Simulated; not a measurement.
# 1T-VF2 monolayer in a perpendicular field, part 3 of 3

Aim: how the 1T-VF2 monolayer screens a field along its normal, and what the field does to its bands. A positive field points along +c.

Plane-wave DFT, LDA, built-in PAW.

So far. Step 8 (Atoms held, field -0.25 V/Å): The dipole is -0.0261 e·Å.

**9. Response, atoms held**

This step: plane-wave DFT, LDA, built-in PAW; response to a field along the normal, atoms held.

The dipoles give the slope, and the difference of two potentials shows where the field is screened.

This step gave:

* equivalent conductor thickness p/(ε₀AE): 3.245 Å
* distance between the outer atoms: 2.674 Å

The dipole of the cell by applied field:

```csv
applied field (V/Å),dipole of the cell (e·Å)
-0.250,-0.0261
-0.030,-0.00313
0.000,0
0.030,0.00313
0.150,0.0156
0.250,0.0261
```

Local field over the applied field, running mean. From the potentials at -0.03 and 0.03 V/Å; running mean over 2.5 Å. Local field over applied field against z:

```
z (Å)  local field over applied field
 4.02                           1.000
 4.31                           1.000
 4.74                           1.000
 5.03                           1.000
 5.46                           0.999
 5.74                           0.998
 6.03                           0.995
 6.46                           0.986
 6.75                           0.971
 7.04                           0.941
 7.47                           0.859
 7.75                           0.783
 8.18                           0.648
 8.47                           0.557
 8.76                           0.469
 9.19                           0.342
 9.48                           0.273
 9.76                           0.227
10.19                           0.190
10.48                           0.190
10.91                           0.227
11.20                           0.273
11.49                           0.342
11.92                           0.469
12.20                           0.557
12.49                           0.648
12.92                           0.783
13.21                           0.859
13.64                           0.941
13.93                           0.971
14.21                           0.986
14.64                           0.995
14.93                           0.998
15.22                           0.999
15.65                           1.000
15.94                           1.000
16.37                           1.000
16.65                           1.000
```

The induced electron density oscillates, so the rows of the table below give means over windows of 0.5 Å about each position, cut where the curve ends. Its maxima inside the range that stand out by 2 % of the span (Å: e/Å³ per V/Å): 8.47: 0.00385, 9.05: 0.00232, 10.05: 0.00102, 11.05: 7.6e-4, 11.77: -0.0019. Its minima: 8.90: 0.00188, 9.62: -7.6e-4, 10.62: -0.00102, 11.63: -0.00232, 12.20: -0.00385.

Electrons, planar mean, per unit field. Table of induced electron density by z; means over each step:

z (Å), induced electron density (e/Å³ per V/Å) and a bar from the least value:
```
      4.5    0.00000 ##############
      5.0    0.00000 ##############
      5.5    0.00000 ##############
      6.0    0.00002 ##############
      6.5    0.00006 ###############
      7.0    0.00023 ###############
      7.5    0.00081 ##################
      8.0    0.00239 #########################
      8.5    0.00336 ##############################
      9.0    0.00201 ########################
      9.5   -0.00006 ##############
     10.0    0.00053 #################
     10.5   -0.00050 ############
     11.0    0.00027 ################
     11.5   -0.00154 #######
     12.0   -0.00281 #
     12.5   -0.00306 
     13.0   -0.00123 #########
     13.5   -0.00036 #############
     14.0   -0.00009 ##############
     14.5   -0.00002 ##############
     15.0   -0.00001 ##############
     15.5    0.00000 ##############
     16.0    0.00000 ##############
     16.5    0.00000 ##############
```

By hand: between -0.03 and 0.03 V/Å the dipole changes by 0.006253 e·Å, a slope of 0.1042 e·Å²/V. A perfect conductor of thickness t has p = ε₀AEt, so t = 180.95 × 0.1042 / 5.812 = 3.24 Å (e/ε₀ = 180.95 V·Å, A in Å²).

The induced dipole is that of a conductor 3.24 Å thick.

**10. Relaxing in the field, field 0.1 V/Å**

This step: plane-wave DFT, LDA, built-in PAW.

Now the atoms may follow the field. A weak field makes forces of meV/Å to tens of meV/Å, so the force tolerance is set well below the usual one.

Input file input.yaml:

```yaml
crystal:
  lattice:
    - [2.5906895537, 0.0, 0.0]
    - [-1.2953447768, 2.2436029668, 0.0]
    - [0.0, 0.0, 20.6743736617]
  atoms:
    - { symbol: F, position: [0.6666666667, 0.3333333333, 0.4353215312] }
    - { symbol: V, position: [0.0, 0.0, 0.5] }
    - { symbol: F, position: [0.3333333333, 0.6666666667, 0.5646784688] }
kpoints:
  mp_grid: { grid: [12, 12, 1] }
hamiltonian:
  xc: lda
scf:
  occupations: { method: fermi_dirac, width: 0.02585 }
  convergence: { dr2_threshold: 1.0e-10 }
efield:
  axis: 3
  dipole_correction: true
  ramp_position: 0.9163
  ramp_width: 0.1674
  amplitude: 0.1
relax:
  f_tol: 0.001
  max_steps: 60
output:
  write_potential: true
  write_density: true
  volumetric_format: npy
```

On the command line:

```
$ dft run input.yaml --threads 2 --pin off --max-ram 3072MiB --backend cpu --events-out ev --progress --plain --runs-dir out
```

Numbers of over 12 decimals in the logs are rounded to 6 here.

Output:

```text
[...]
Crystal: 3 atoms, lattice volume = 120.169 Å³
Basis set: ecut = 420 eV, 2415 PW (Γ)
Bands: 18, of which v1, the nominal top of the filled ones, is band 14 counted from 1 (13 counted from 0)
Symmetry: 6 space group operations
k-points: 19 of 144 (time reversal used)
[...]
SCF iter   1: F=—  HF=-4449.892400 eV  |F-HF|=—  |Δ(HF+E_count)|=         —  Δρ=4.60e-2  dr2=1.79e0  ethr=3.10e-3  p=0.014 e·Å  D=2.09e-2 V/Å  ΔV_dip=-0.43 eV  dr2_dipole=8.57e-5  V_vac-E_F(+/−)=8.35/7.14 eV  ⟨swp⟩=9.4  Hψ=2296  notcnv=0
[...]
SCF iter  11: F=-4449.285446 eV  HF=-4449.285446 eV  |F-HF|=6.64e-11  |Δ(HF+E_count)|=   1.76e-9  Δρ=1.84e-7  dr2=1.94e-11  ethr=1.00e-12  p=0.010 e·Å  D=1.57e-2 V/Å  ΔV_dip=-0.32 eV  dr2_dipole=1.89e-14  V_vac-E_F(+/−)=6.16/4.84 eV  ⟨swp⟩=8.8  Hψ=2045  notcnv=0
SCF 1 converged in 11 iterations: F = -4449.285446 eV  dr2 = 1.94e-11
[...]
relax step   1: F+E_penalty+E_count = -4449.28544610 eV  Δ(F+E_penalty+E_count) = +0.000e0 eV  max|allowed force component| = 5.643e-2 eV/Å  Δτ_max = 0.0000 Å  (11 SCF iters, accepted)
[...]
SCF iter   6: F=-4449.285484 eV  HF=-4449.285484 eV  |F-HF|=7.57e-10  |Δ(HF+E_count)|=   2.59e-9  Δρ=2.51e-7  dr2=1.86e-11  ethr=1.00e-12  p=0.011 e·Å  D=1.65e-2 V/Å  ΔV_dip=-0.34 eV  dr2_dipole=1.35e-14  V_vac-E_F(+/−)=6.15/4.84 eV  ⟨swp⟩=7.2  Hψ=2225  notcnv=0
SCF 2 converged in 6 iterations: F = -4449.285484 eV  dr2 = 1.86e-11
relax step   2: F+E_penalty+E_count = -4449.28548371 eV  Δ(F+E_penalty+E_count) = -3.761e-5 eV  max|allowed force component| = 2.467e-2 eV/Å  Δτ_max = 0.0006 Å  (6 SCF iters, accepted)
SCF iter   1: F=—  HF=-4449.285492 eV  |F-HF|=—  |Δ(HF+E_count)|=         —  Δρ=6.04e-5  dr2=5.66e-6  ethr=2.11e-7  p=0.011 e·Å  D=1.65e-2 V/Å  ΔV_dip=-0.34 eV  dr2_dipole=1.26e-6  V_vac-E_F(+/−)=6.15/4.84 eV  ⟨swp⟩=2.1  Hψ=806  notcnv=0  defer=6
[...]
SCF iter   6: F=-4449.285493 eV  HF=-4449.285493 eV  |F-HF|=5.07e-10  |Δ(HF+E_count)|=   1.70e-9  Δρ=1.93e-7  dr2=1.15e-11  ethr=1.00e-12  p=0.011 e·Å  D=1.71e-2 V/Å  ΔV_dip=-0.35 eV  dr2_dipole=2.65e-14  V_vac-E_F(+/−)=6.15/4.85 eV  ⟨swp⟩=9.0  Hψ=2032  notcnv=0
SCF 3 converged in 6 iterations: F = -4449.285493 eV  dr2 = 1.15e-11
relax step   3: F+E_penalty+E_count = -4449.28549256 eV  Δ(F+E_penalty+E_count) = -8.857e-6 eV  max|allowed force component| = 8.015e-6 eV/Å  Δτ_max = 0.0005 Å  (6 SCF iters, accepted)
[...]
the band table was solved once a step of the walk had ended and its energy, with any forces and stress, was formed, with the checks that follow a solve (2398 applications of the Hamiltonian). They found nothing against the state; the energy, forces and stress were not computed again (output.eigenvalues in the input reference)
[...]
SCF converged after 6 iterations
Free energy (F): -4449.285493 eV
[...]
Internal energy: -4449.279999 eV  (E = F + TS)
E sigma→0 (E₀):  -4449.282746 eV
Entropy (-TS):   -0.005494 eV (-1.831 meV/atom)
Fermi energy:    -1.411610 eV
Dipole field:    D = 0.017092 V/Å  (p = 0.011351 e·Å, saw-weighted, corrected)
Work function:   not extracted (applied field tilts the vacuum); planar V_es + V_field profile in the machine report
[...]
--- Forces (eV/Å), atoms counted from 1 ---
  atom   1  F      0.00000000    -0.00000000     0.00001640
  atom   2  V      0.00000000    -0.00000000     0.00000573
  atom   3  F      0.00000000     0.00000000     0.00001910
  max |Σ_I F_I| component: 4.12e-5 eV/Å
--- Band table (eV; the first three rows and the last of 19) ---
  k-point 0: bands = [... 10 lower, -7.0164, -7.0164, -3.1247, -1.6024, -1.6024, 0.2871, 0.2871, 2.0659]
  k-point 1: bands = [... 10 lower, -7.3401, -7.0890, -3.0196, -1.7305, -1.4678, 0.2176, 0.3253, 2.3638]
  k-point 2: bands = [... 10 lower, -7.9035, -7.2606, -2.8686, -1.8698, -1.0827, 0.1486, 0.4260, 3.1254]
  k-point 18: bands = [... 10 lower, -8.7966, -8.7850, -1.4776, -1.4741, -0.0823, 0.8231, 0.8308, 10.2940]
--- Relaxed structure (3 steps of the walk, 3 accepted, 0 SCFs on fresh bases) ---
  F+E_penalty+E_count = -4449.28549256 eV   max|allowed force component| = 8.015e-6 eV/Å
  atoms:
    - { symbol: F, position: [0.666667, 0.333333, 0.435303] }
    - { symbol: V, position: [0, 0, 0.500053] }
    - { symbol: F, position: [0.333333, 0.666667, 0.564645] }
```

Wall time 4.4 s (2 threads of AMD EPYC 7B13 (Zen 3), shared host); peak memory 0.39 GiB.

Hardly anything moved in the relaxation; the energy changed by under 0.2 meV an atom.

This step gave:

```yaml
energy_at_zero_smearing: -4449.2827 eV
dipole_along_the_normal: 0.01135 e·Å
```

The relaxation took 3 steps and lowered the energy by 4.6e-5 eV; the largest force on the free atoms ends at 8.0e-6 eV/Å.

The dipole is 0.0114 e·Å.

**11. Field on, atoms free, field -0.1 V/Å**

The opposite sign, again from the field-free geometry; the difference of the two cancels what relaxes without a field.

input.yaml: that of step 10 with these lines changed.

```diff
@@ -21,3 +21,3 @@
   ramp_width: 0.1674
-  amplitude: 0.1
+  amplitude: -0.1
 relax:
```

Output:

```text
[...]
Crystal: 3 atoms, lattice volume = 120.169 Å³
Basis set: ecut = 420 eV, 2415 PW (Γ)
Bands: 18, of which v1, the nominal top of the filled ones, is band 14 counted from 1 (13 counted from 0)
Symmetry: 6 space group operations
k-points: 19 of 144 (time reversal used)
[...]
k-point 18: bands = [... 10 lower, -8.7966, -8.7850, -1.4776, -1.4741, -0.0823, 0.8231, 0.8308, 10.2940]
--- Relaxed structure (3 steps of the walk, 3 accepted, 0 SCFs on fresh bases) ---
  F+E_penalty+E_count = -4449.28549256 eV   max|allowed force component| = 7.913e-6 eV/Å
  atoms:
    - { symbol: F, position: [0.666667, 0.333333, 0.435355] }
    - { symbol: V, position: [0, 0, 0.499947] }
    - { symbol: F, position: [0.333333, 0.666667, 0.564697] }
[key lines of the parts left out:]
SCF converged after 6 iterations
Free energy (F): -4449.285493 eV
Fermi energy:    -1.411610 eV
Dipole field:    D = -0.017092 V/Å  (p = -0.011351 e·Å, saw-weighted, corrected)
```

Elapsed: 4.5 s, on 2 threads; peak memory 0.39 GiB.

Hardly anything moved in the relaxation; the energy changed by under 0.2 meV an atom.

Numbers from this step:

```
dipole along the normal : -0.01135 e·Å
```

The relaxation took 3 steps and lowered the energy by 4.6e-5 eV; the largest force on the free atoms ends at 8.0e-6 eV/Å.

The dipole is -0.0114 e·Å.

**12. Response, atoms relaxed**

This step: plane-wave DFT, LDA, built-in PAW; response to a field along the normal, atoms relaxed.

The same analysis on the two relaxed runs holds the ionic part too; their mesh is coarser, so small differences from the held value can come from that.

This step gave:

```yaml
equivalent_conductor_thickness_p_eps_0ae: 3.534 Å
```

Table of dipole of the cell by applied field:

```csv
applied field (V/Å),dipole of the cell (e·Å)
-0.1000,-0.0114
0.1000,0.0114
```

Local field over the applied field, running mean. From the potentials at -0.1 and 0.1 V/Å; running mean over 2.5 Å. The local field over applied field by z:

z (Å), local field over applied field and a bar:
```
     4.02       1.00 ##############################
     4.45       1.00 ##############################
     4.88       1.00 ##############################
     5.31       1.00 ##############################
     5.74       1.00 ##############################
     6.17       0.99 ##############################
     6.60       0.98 #############################
     7.04       0.92 ############################
     7.47       0.83 #########################
     7.90       0.77 #######################
     8.33       0.71 #####################
     8.76       0.47 ##############
     9.19       0.28 ########
     9.62       0.11 ###
    10.05       0.02 
    10.62       0.02 
    11.05       0.11 ###
    11.49       0.28 ########
    11.92       0.47 ##############
    12.35       0.71 #####################
    12.78       0.77 #######################
    13.21       0.83 #########################
    13.64       0.92 ############################
    14.07       0.98 #############################
    14.50       0.99 ##############################
    14.93       1.00 ##############################
    15.36       1.00 ##############################
    15.79       1.00 ##############################
    16.22       1.00 ##############################
    16.65       1.00 ##############################
```

Electrons, planar mean, per unit field. The induced electron density by z:

z (Å), induced electron density (e/Å³ per V/Å) and a bar from the least value:
```
     4.02     0.0000 ###############
     4.45     0.0000 ###############
     4.88     0.0000 ###############
     5.31     0.0000 ###############
     5.74     0.0000 ###############
     6.17     0.0000 ###############
     6.60     0.0001 ###############
     7.04     0.0002 ###############
     7.47     0.0008 ###############
     7.90     0.0025 ################
     8.33     0.0083 ##################
     8.76     0.0164 #####################
     9.19    -0.0136 ##########
     9.62    -0.0217 ########
    10.05    -0.0437 
    10.62     0.0437 ##############################
    11.05     0.0217 ######################
    11.49     0.0136 ####################
    11.92    -0.0164 #########
    12.35    -0.0083 ############
    12.78    -0.0025 ##############
    13.21    -0.0008 ###############
    13.64    -0.0002 ###############
    14.07    -0.0001 ###############
    14.50     0.0000 ###############
    14.93     0.0000 ###############
    15.36     0.0000 ###############
    15.79     0.0000 ###############
    16.22     0.0000 ###############
    16.65     0.0000 ###############
```

The induced dipole is that of a conductor 3.53 Å thick.

**13. Varying the input: basis.ecutrho_ratio = 8 and scf.n_extra_bands = 1**

This step: plane-wave DFT, LDA, built-in PAW.

A run with a changed input: it repeats the earlier run at 0.03 V/Å with basis.ecutrho_ratio to 8 and scf.n_extra_bands to 1.

input.yaml, the sections that differ from step 11:

```yaml
kpoints:
  mp_grid: { grid: [18, 18, 1] }
  band_path:
    path: [[0, 0, 0], [0.5, 0, 0], [0.33333333, 0.33333333, 0], [0, 0, 0]]
    npoints: 16
scf:
  occupations: { method: fermi_dirac, width: 0.02585 }
  convergence: { dr2_threshold: 1.0e-10 }
  n_extra_bands: 1
efield:
  axis: 3
  dipole_correction: true
  ramp_position: 0.97
  ramp_width: 0.06
  amplitude: 0.03
basis:
  ecutrho_ratio: 8
# crystal, hamiltonian, output: as in step 11
# relax: removed
```

Output:

```text
[...]
Crystal: 3 atoms, lattice volume = 120.169 Å³
Basis set: ecut = 420 eV, 2415 PW (Γ)
Bands: 15, of which v1, the nominal top of the filled ones, is band 14 counted from 1 (13 counted from 0)
Symmetry: 6 space group operations
k-points: 37 of 324 (time reversal used)
[...]
SCF iter   1: F=—  HF=-4449.898067 eV  |F-HF|=—  |Δ(HF+E_count)|=         —  Δρ=4.61e-2  dr2=1.80e0  ethr=3.10e-3  p=0.004 e·Å  D=6.24e-3 V/Å  ΔV_dip=-0.13 eV  dr2_dipole=7.11e-6  V_vac-E_F(+/−)=7.95/7.51 eV  ⟨swp⟩=9.6  Hψ=3717  notcnv=0
[...]
SCF iter   9: F=-4449.288442 eV  HF=-4449.288442 eV  |F-HF|=5.46e-11  |Δ(HF+E_count)|=   4.79e-9  Δρ=3.32e-7  dr2=9.00e-11  ethr=1.00e-12  p=0.003 e·Å  D=4.71e-3 V/Å  ΔV_dip=-0.10 eV  dr2_dipole=8.95e-14  V_vac-E_F(+/−)=5.69/5.22 eV  ⟨swp⟩=3.1  Hψ=2594  notcnv=0
SCF 1 converged in 9 iterations: F = -4449.288442 eV  dr2 = 9.00e-11
[...]
SCF converged after 9 iterations
Free energy (F): -4449.288442 eV
[...]
Internal energy: -4449.285467 eV  (E = F + TS)
E sigma→0 (E₀):  -4449.286955 eV
Entropy (-TS):   -0.002975 eV (-0.992 meV/atom)
Fermi energy:    -1.342295 eV
Dipole field:    D = 0.004709 V/Å  (p = 0.003127 e·Å, saw-weighted, corrected)
Work function:   not extracted (applied field tilts the vacuum); planar V_es + V_field profile in the machine report
[...]
--- Band table (eV; the first three rows and the last of 37) ---
  k-point 0: bands = [... 10 lower, -7.0154, -7.0154, -3.1265, -1.5957, -1.5957]
  k-point 1: bands = [... 10 lower, -7.1633, -7.0486, -3.0776, -1.6569, -1.5355]
  k-point 2: bands = [... 10 lower, -7.5702, -7.1386, -2.9542, -1.7987, -1.3584]
  k-point 36: bands = [... 10 lower, -8.7962, -8.7884, -1.4709, -1.4696, -0.0845]
```

It took 5.4 s on 2 threads; peak memory 0.46 GiB.

Numbers from this step:

```yaml
energy_at_zero_smearing: -4449.2870 eV
dipole_along_the_normal: 0.003127 e·Å
```

Electronic bands along the path, in eV, zero at the Fermi level:

| point | band 10 | band 11 | band 12 | band 13 | band 14 | band 15 |
| --- | --- | --- | --- | --- | --- | --- |
| Γ | -6.62 | -5.67 | -5.67 | -1.78 | -0.25 | -0.25 |
| halfway | -6.79 | -6.77 | -6.09 | -1.78 | -0.08 | 0.84 |
| M | -7.13 | -6.94 | -6.28 | -2.61 | 1.86 | 1.89 |
| halfway | -7.50 | -7.10 | -6.92 | -1.74 | 1.18 | 1.65 |
| K | -7.46 | -7.45 | -7.45 | -0.13 | -0.13 | 1.26 |
| halfway | -7.10 | -6.76 | -6.43 | -1.07 | -0.96 | 1.44 |
| Γ | -6.62 | -5.67 | -5.67 | -1.78 | -0.25 | -0.25 |

The electronic bands as a text plot (rows in eV, shown from -8.0 to 1.9 only):

```
    1.7 |             ****************      ********
    1.3 |           **  **        **  ******        ***
    0.9 |          *  **            **                 **
    0.4 |       ***  *                *                  *
    0.0 |   ****   **                  ********           *****
   -0.4 |**********                    ** **   **           *****
   -0.8 |                             *     **** ***** *****
   -1.2 |                            *          **********
   -1.6 |***********               **                     *******
   -2.0 |           **            *
   -2.4 |             ************
   -2.8 |
   -3.3 |
   -3.7 |
   -4.1 |
   -4.5 |
   -4.9 |
   -5.3 |
   -5.7 |*******                                          *******
   -6.1 |   *   ***************                       ****  *
   -6.6 |**********            ***               ****************
   -7.0 |*      *  ********************      **********  *      *
   -7.4 | ***    **            *********************   **   ****
   -7.8 |    ****  *********     ******   *************  ***
         Γ                   M           K                      Γ
```

| quantity | this run | earlier run | difference |
| --- | --- | --- | --- |
| dipole along the normal (e·Å) | 0.003127 | 0.003127 | 3.0e-7 |

The dipole moves by under 0.5 % or 5e-5 e·Å.

Of the bands kept, 2 cross the Fermi level on this path.

**14. The same run with other settings**

An input spoilt on purpose, to show how the run answers: it repeats the earlier run at 0.03 V/Å with efield.amplitude from 0.03 to 0 and efield.dipole_correction from true to false, and scf.max_iter set to 100.

input.yaml: that of step 13 with these lines changed.

```diff
@@ -19,9 +19,9 @@
   convergence: { dr2_threshold: 1.0e-10 }
-  n_extra_bands: 1
+  max_iter: 100
 efield:
   axis: 3
-  dipole_correction: true
+  dipole_correction: false
   ramp_position: 0.97
   ramp_width: 0.06
-  amplitude: 0.03
+  amplitude: 0
 output:
@@ -30,3 +30 @@
   volumetric_format: npy
-basis:
-  ecutrho_ratio: 8
```

Output:

```text
Error: invalid value for `efield.amplitude`: is zero with dipole_correction: false — the section would apply nothing; set a non-zero amplitude, enable dipole_correction, or remove the block
```

Wall time 0.03 s (2 threads); peak memory 0.042 GiB.

The program refused the input before any cycle.

The program's message: “Error: invalid value for `efield.amplitude`: is zero with dipole_correction: false — the section would apply nothing; set a non-zero amplitude, enable dipole_correction, or remove the block”

The fault put into the input: a field block that applies nothing.

**15. Summary of results**

```
gap without field                             : none
work function, upper face                     : 5.46 eV
equivalent conductor thickness, atoms held    : 3.24 Å
equivalent conductor thickness, atoms relaxed : 3.53 Å
```

**Reading.** The induced dipole equals that of a perfect conductor 3.24 Å thick, while the outer atoms lie 2.67 Å apart. Letting the atoms follow the field adds 0.29 Å to the equivalent conductor thickness: the ionic part of the response. There is no gap over 0.03 eV, with or without the field. The first relaxation ran with spin and lost its moment, and the later runs have none; other magnetic states were not tried.

[Logs are printed without paths, hosts, clocks, repeated set-up lines and the standing remarks that a program may print on its own settings, such as how far it seeks lower states.]

[Hosts, paths, dates, database ids (printed as entryN), source tags and the programs' standing remarks are cut or masked in the printed files.]

[Maps of the electrostatic potential energy from the program leave out the sawtooth potential of an applied field or a dipole correction, so their vacuum need not be flat; planar profiles and work functions include it.]
